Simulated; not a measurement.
# Mg/GaN/Mg: the effect of an inserted layer, part 2 of 6

Aim: how does a layer inserted at one face change the conductance of Mg/GaN/Mg? Both electrodes are Mg hcp(0001); the barrier is GaN wurtzite(0001) (whole bilayers). In the first transport cell, after relaxation, the nearest pair of electrode and barrier is Mg–N at 2.45 Å, at a slant, at the lower face and Mg–Ga at 2.99 Å, at a slant, at the upper one. Added layers are forced onto the same net, whatever their own spacing. All share a net of side 3.22 Å, which strains the lower electrode by +0.9 % and the barrier by +0.0 %, against typed lattice constants near PBE's. The first steps treat the bulk electrodes alone.

PBE DFT, plane waves, PAW files (the session's first sound run).

So far. Step 2 (The strained electrode): Little changed from the start: no atom moved by 0.005 Å and no cell edge by 0.1 %.

### Step 3. Relaxing the interfaces, 16 atoms

System of this step: Mg/GaN/Mg. The cell holds 16 atoms: 8 Mg, 4 N and 4 Ga. Cell: a = 3.220 Å, b = 3.220 Å, c = 43.022 Å, α = 90.0°, β = 90.0°, γ = 120.0°. Vacuum lies along c.

Tunnelling depends exponentially on distance, so the interfaces are relaxed first. A short slab in vacuum serves: only the barrier and the layers next to it are taken over, and later cells can add or drop layers in the barrier's middle. The dipole correction removes the field that unlike faces would set up across the vacuum.

Input file input.yaml:

```yaml
crystal:
  lattice:
    - [3.22, 0.0, 0.0]
    - [-1.61, 2.7886018002, 0.0]
    - [0.0, 0.0, 43.0216461895]
  atoms:
    - { symbol: Mg, position: [0.33333333, 0.66666667, 0.185952903] }
    - { symbol: Mg, position: [0.0, 0.0, 0.245874295] }
    - { symbol: Mg, position: [0.33333333, 0.66666667, 0.3057956871] }
    - { symbol: Mg, position: [0.0, 0.0, 0.3657170791] }
    - { symbol: "N", position: [0.33333333, 0.66666667, 0.3917335312] }
    - { symbol: Ga, position: [0.66666667, 0.33333333, 0.4067148268] }
    - { symbol: "N", position: [0.66666667, 0.33333333, 0.4526331069] }
    - { symbol: Ga, position: [0.33333333, 0.66666667, 0.4676144025] }
    - { symbol: "N", position: [0.33333333, 0.66666667, 0.5135326826] }
    - { symbol: Ga, position: [0.66666667, 0.33333333, 0.5285139783] }
    - { symbol: "N", position: [0.66666667, 0.33333333, 0.5744322584] }
    - { symbol: Ga, position: [0.33333333, 0.66666667, 0.589413554] }
    - { symbol: Mg, position: [0.66666667, 0.33333333, 0.6342829209] }
    - { symbol: Mg, position: [0.0, 0.0, 0.6942043129] }
    - { symbol: Mg, position: [0.66666667, 0.33333333, 0.754125705] }
    - { symbol: Mg, position: [0.0, 0.0, 0.814047097] }
kpoints:
  mp_grid: { grid: [8, 8, 1] }
scf:
  occupations: { method: fermi_dirac, width: 0.1 }
  max_iter: 150
hamiltonian:
  xc: pbe
efield:
  axis: 3
  dipole_correction: true
relax:
  f_tol: 0.04
  max_steps: 60
output:
  forces: true
```

Started as:

```bash
$ dft run input.yaml --threads 4 --pin off --max-ram 10240MiB --backend cpu --events-out ev --progress --plain --runs-dir out
```

Numbers of over 12 decimals in the logs are rounded to 6 here.

What it wrote:

```text
[...]
Crystal: 16 atoms, lattice volume = 386.304 Å³
Basis set: ecut = 420 eV, 7703 PW (Γ), exchange–correlation on 48×48×576 points (8 copies of the dense FFT grid, shifted against one another)
Bands: 92, of which v1, the nominal top of the filled ones, is band 76 counted from 1 (75 counted from 0)
Symmetry: 6 space group operations
[...]
k-points: 10 of 64 (time reversal used)
[...]
SCF iter   1: F=—  HF=-32059.716033 eV  |F-HF|=—  |Δ(HF+E_count)|=         —  Δρ=4.87e-3  dr2=8.07e0  ethr=1.77e-3  p=-0.008 e·Å  D=-3.90e-3 V/Å  ΔV_dip=0.17 eV  dr2_dipole=1.66e0  V_vac-E_F(+/−)=3.67/3.50 eV  ⟨swp⟩=8.3  Hψ=4012  notcnv=0  defer=19
efield: sawtooth ramp at fractional position 0.9500 (placed from the atoms, in the widest stretch of the axis that holds none; the zero of the levels goes with the place), width 0.1000; the density the first Hamiltonian is built on has a dipole p = -0.008 e·Å; the dipole correction subtracts the counter field D = -3.90e-3 V/Å, which shifts the + side's vacuum level by +0.17 eV against the − side's; the planar-averaged density in the ramp window peaks in size at 4.7e-5 e/Å³
[...]
SCF iter   2: F=—  HF=-32059.550001 eV  |F-HF|=—  |Δ(HF+E_count)|=   1.66e-1  Δρ=1.71e-3  dr2=3.21e-1  ethr=1.77e-3  p=-0.006 e·Å  D=-2.96e-3 V/Å  ΔV_dip=0.13 eV  dr2_dipole=1.78e-1  V_vac-E_F(+/−)=3.79/3.66 eV  ⟨swp⟩=1.8  Hψ=1079  notcnv=0  defer=31
[...]
SCF iter   7: F=-32059.541735 eV  HF=-32059.541754 eV  |F-HF|=1.92e-5  |Δ(HF+E_count)|=   5.54e-7  Δρ=2.78e-5  dr2=1.47e-5  ethr=2.63e-8  p=-0.003 e·Å  D=-1.48e-3 V/Å  ΔV_dip=0.06 eV  dr2_dipole=7.00e-6  V_vac-E_F(+/−)=3.80/3.74 eV  ⟨swp⟩=4.0  Hψ=2804  notcnv=0
WARN: efield: at this solve's end the planar-averaged density reaches 1.95e-5 e/Å³ inside the ramp window [0.9268, 0.0732] (bound 1e-5 e/Å³); the window's nearer edge stands 4.85 Å from this solve's nearest atom along the axis. Its work functions, free energy, forces, stress, dipole, levels and responses can be off, and this figure does not tell by how much. A short vacuum, a low `basis.ecutwfc` or `basis.ecutrho_ratio` and negative occupations (`scf.occupations.method`) can put density there. See the manual's quickstart, § The vacuum guard
SCF 1 converged in 7 iterations: F = -32059.541735 eV  dr2 = 1.47e-5
[...]
relax step   1: F+E_penalty+E_count = -32059.54173462 eV  Δ(F+E_penalty+E_count) = +0.000e0 eV  max|allowed force component| = 3.577e0 eV/Å  Δτ_max = 0.0000 Å  (7 SCF iters, dr2 threshold 4.00e-5 eV, accepted)
[...]
SCF iter   1: F=—  HF=-32060.354116 eV  |F-HF|=—  |Δ(HF+E_count)|=         —  Δρ=4.95e-3  dr2=3.81e-1  ethr=2.45e-4  p=-0.003 e·Å  D=-1.48e-3 V/Å  ΔV_dip=0.06 eV  dr2_dipole=1.24e-1  V_vac-E_F(+/−)=3.80/3.73 eV  ⟨swp⟩=1.0  Hψ=3248  notcnv=0  defer=30
efield: sawtooth ramp at fractional position 0.9500 (handed on by an earlier solve), width 0.1000; the density the first Hamiltonian is built on has a dipole p = -0.003 e·Å; the dipole correction subtracts the counter field D = -1.48e-3 V/Å, which shifts the + side's vacuum level by +0.06 eV against the − side's; the planar-averaged density in the ramp window peaks in size at 2.5e-5 e/Å³
[...]
SCF iter   2: F=—  HF=-32060.333886 eV  |F-HF|=—  |Δ(HF+E_count)|=   2.02e-2  Δρ=2.05e-3  dr2=5.52e-2  ethr=2.45e-4  p=-0.006 e·Å  D=-2.61e-3 V/Å  ΔV_dip=0.11 eV  dr2_dipole=1.81e-2  V_vac-E_F(+/−)=3.82/3.71 eV  ⟨swp⟩=2.0  Hψ=1244  notcnv=0  defer=30
[...]
SCF iter   6: F=-32060.326336 eV  HF=-32060.326355 eV  |F-HF|=1.91e-5  |Δ(HF+E_count)|=   1.83e-5  Δρ=3.20e-5  dr2=2.04e-5  ethr=6.58e-8  p=-0.005 e·Å  D=-2.18e-3 V/Å  ΔV_dip=0.09 eV  dr2_dipole=1.86e-6  V_vac-E_F(+/−)=3.81/3.72 eV  ⟨swp⟩=3.0  Hψ=3179  notcnv=0
[...]
SCF 2 converged in 6 iterations: F = -32060.326336 eV  dr2 = 2.04e-5
relax step   2: F+E_penalty+E_count = -32060.32633587 eV  Δ(F+E_penalty+E_count) = -7.846e-1 eV  max|allowed force component| = 1.876e0 eV/Å  Δτ_max = 0.1947 Å  (6 SCF iters, dr2 threshold 1.00e-4 eV, accepted)
[...]
SCF iter   6: F=-32060.710844 eV  HF=-32060.710885 eV  |F-HF|=4.15e-5  |Δ(HF+E_count)|=   5.96e-5  Δρ=5.92e-5  dr2=3.49e-5  ethr=6.58e-8  p=-0.007 e·Å  D=-3.09e-3 V/Å  ΔV_dip=0.13 eV  dr2_dipole=7.38e-6  V_vac-E_F(+/−)=3.80/3.67 eV  ⟨swp⟩=3.0  Hψ=3351  notcnv=0
[...]
SCF 3 converged in 6 iterations: F = -32060.710844 eV  dr2 = 3.49e-5
[...]
relax step   3: F+E_penalty+E_count = -32060.71084359 eV  Δ(F+E_penalty+E_count) = -3.845e-1 eV  max|allowed force component| = 7.432e-1 eV/Å  Δτ_max = 0.2000 Å  (6 SCF iters, dr2 threshold 1.00e-4 eV, accepted)
[...]
relax step   4: F+E_penalty+E_count = -32060.81786540 eV  Δ(F+E_penalty+E_count) = -1.070e-1 eV  max|allowed force component| = 2.243e-1 eV/Å  Δτ_max = 0.1917 Å  (6 SCF iters, dr2 threshold 8.67e-5 eV, accepted)
[...]
relax step   5: F+E_penalty+E_count = -32060.84061572 eV  Δ(F+E_penalty+E_count) = -2.275e-2 eV  max|allowed force component| = 3.190e-2 eV/Å  Δτ_max = 0.1399 Å  (6 SCF iters, dr2 threshold 4.58e-6 eV, accepted)
[...]
relax step   6: F+E_penalty+E_count = -32060.84061994 eV  Δ(F+E_penalty+E_count) = -4.217e-6 eV  max|allowed force component| = 3.192e-2 eV/Å  Δτ_max = 0.0000 Å  (5 SCF iters, accepted)
SCF iter   1: F=—  HF=-32060.841975 eV  |F-HF|=—  |Δ(HF+E_count)|=         —  Δρ=6.80e-4  dr2=1.47e-2  ethr=6.24e-5  p=-0.006 e·Å  D=-2.68e-3 V/Å  ΔV_dip=0.12 eV  dr2_dipole=3.59e-3  V_vac-E_F(+/−)=3.76/3.65 eV  ⟨swp⟩=4.8  Hψ=1842  notcnv=0  defer=34
[...]
SCF iter   7: F=-32060.841830 eV  HF=-32060.841830 eV  |F-HF|=3.91e-8  |Δ(HF+E_count)|=   5.00e-8  Δρ=2.49e-6  dr2=5.99e-8  ethr=6.58e-11  p=-0.005 e·Å  D=-2.49e-3 V/Å  ΔV_dip=0.11 eV  dr2_dipole=9.73e-9  V_vac-E_F(+/−)=3.76/3.65 eV  ⟨swp⟩=3.3  Hψ=3285  notcnv=0
[...]
SCF 7 converged in 7 iterations: F = -32060.841830 eV  dr2 = 5.99e-8
relax step   7: F+E_penalty+E_count = -32060.84182981 eV  Δ(F+E_penalty+E_count) = -1.210e-3 eV  max|allowed force component| = 9.995e-3 eV/Å  Δτ_max = 0.0398 Å  (7 SCF iters, accepted)
SCF converged after 7 iterations
Free energy (F): -32060.841830 eV
[...]
Internal energy: -32060.718792 eV  (E = F + TS)
E sigma→0 (E₀):  -32060.780311 eV
Entropy (-TS):   -0.123038 eV (-7.690 meV/atom)
Fermi energy:    4.400481 eV
Dipole field:    D = -0.002589 V/Å  (p = -0.005526 e·Å, saw-weighted, corrected)
Work function:   Φ+ = 3.7609 eV   Φ− = 3.6501 eV
Levels:          The Fermi level and band energies are counted from a zero that moves with the ramp; work functions are not
Vacuum region:   at the solve's end the planar-averaged density reaches 6.57e-5 e/Å³ inside the ramp window [0.9268, 0.0732] (bound 1e-5 e/Å³)
[...]
--- Forces (eV/Å), atoms counted from 1 ---
  atom   1  Mg     0.00000000    -0.00000000     0.00140397
  atom   2  Mg    -0.00000000     0.00000000    -0.00120196
  atom   3  Mg     0.00000000    -0.00000000    -0.00214541
  atom   4  Mg    -0.00000000    -0.00000000     0.00720495
  atom   5  N      0.00000000    -0.00000000    -0.00683215
  atom   6  Ga     0.00000000     0.00000000    -0.00095255
  atom   7  N      0.00000000     0.00000000     0.00404246
  atom   8  Ga     0.00000000    -0.00000000    -0.00999777
  atom   9  N      0.00000000    -0.00000000     0.00746638
  atom  10  Ga     0.00000000     0.00000000    -0.00438042
  atom  11  N      0.00000000     0.00000000     0.00499359
  atom  12  Ga     0.00000000    -0.00000000    -0.00209602
  atom  13  Mg    -0.00000000     0.00000000     0.00011742
  atom  14  Mg     0.00000000    -0.00000000     0.00326524
  atom  15  Mg     0.00000000     0.00000000     0.00149339
  atom  16  Mg     0.00000000    -0.00000000    -0.00242136
  max |Σ_I F_I| component: 4.02e-5 eV/Å
--- Relaxed structure (7 steps of the walk, 7 accepted, 0 SCFs on fresh bases) ---
  F+E_penalty+E_count = -32060.84182981 eV   max|allowed force component| = 9.995e-3 eV/Å
  atoms:
    - { symbol: Mg, position: [0.333333, 0.666667, 0.174325] }
    - { symbol: Mg, position: [-1.9268129341175426e-17, 0, 0.234625] }
    - { symbol: Mg, position: [0.333333, 0.666667, 0.293296] }
    - { symbol: Mg, position: [-2.4019803677761824e-17, 0, 0.351694] }
    - { symbol: N, position: [0.333333, 0.666667, 0.388671] }
    - { symbol: Ga, position: [0.666667, 0.333333, 0.407118] }
    - { symbol: N, position: [0.666667, 0.333333, 0.452248] }
    - { symbol: Ga, position: [0.333333, 0.666667, 0.468115] }
    - { symbol: N, position: [0.333333, 0.666667, 0.513307] }
    - { symbol: Ga, position: [0.666667, 0.333333, 0.529220] }
    - { symbol: N, position: [0.666667, 0.333333, 0.574497] }
    - { symbol: Ga, position: [0.333333, 0.666667, 0.591695] }
    - { symbol: Mg, position: [0.666667, 0.333333, 0.646148] }
    - { symbol: Mg, position: [2.1129394771625913e-17, 0, 0.706540] }
    - { symbol: Mg, position: [0.666667, 0.333333, 0.766383] }
    - { symbol: Mg, position: [2.1680999985434254e-17, 0, 0.826705] }
```

Run time: 50 s. Hardware: 4 threads of Arm Neoverse V1, shared host; peak memory 1.1 GiB.

Relaxation path:

```
step  energy less that of the first step (eV)  largest force component (eV/Å)
   1                                   0.0000                          3.5770
   2                                  -0.7846                          1.8765
   3                                  -1.1691                          0.7432
   4                                  -1.2761                          0.2243
   5                                  -1.2989                          0.0319
   6                                  -1.2989                          0.0319
   7                                  -1.3001                          0.0100
```

Forces are held to the 6 operations that the run works with; a distortion that breaks them can't arise in this run.

The atoms that moved most (Å):

```
atom     dx     dy      dz  length
 Mg4  0.000  0.000  -0.603   0.603
Mg16  0.000  0.000   0.545   0.545
 Mg3  0.000  0.000  -0.538   0.538
Mg14  0.000  0.000   0.531   0.531
Mg15  0.000  0.000   0.527   0.527
Mg13  0.000  0.000   0.510   0.510
 Mg1  0.000  0.000  -0.500   0.500
 Mg2  0.000  0.000  -0.484   0.484
```

Numbers from this step:

| Item | Value |
| --- | --- |
| free energy | -32060.8418 eV |
| Fermi energy | 4.400 eV |

The largest force component on a free atom ends at 0.0100 eV/Å. At one or more of this run's solves the program warned of density in the dipole ramp over its bound, where dipole, forces and levels can be off.

(Continued in part 3 of 6.)

[Logs are printed without paths, hosts, clocks, repeated set-up lines and the standing remarks that a program may print on its own settings, such as how far it seeks lower states.]

[Hosts, paths, dates, database ids (printed as entryN), source tags and the programs' standing remarks are cut or masked in the printed files.]
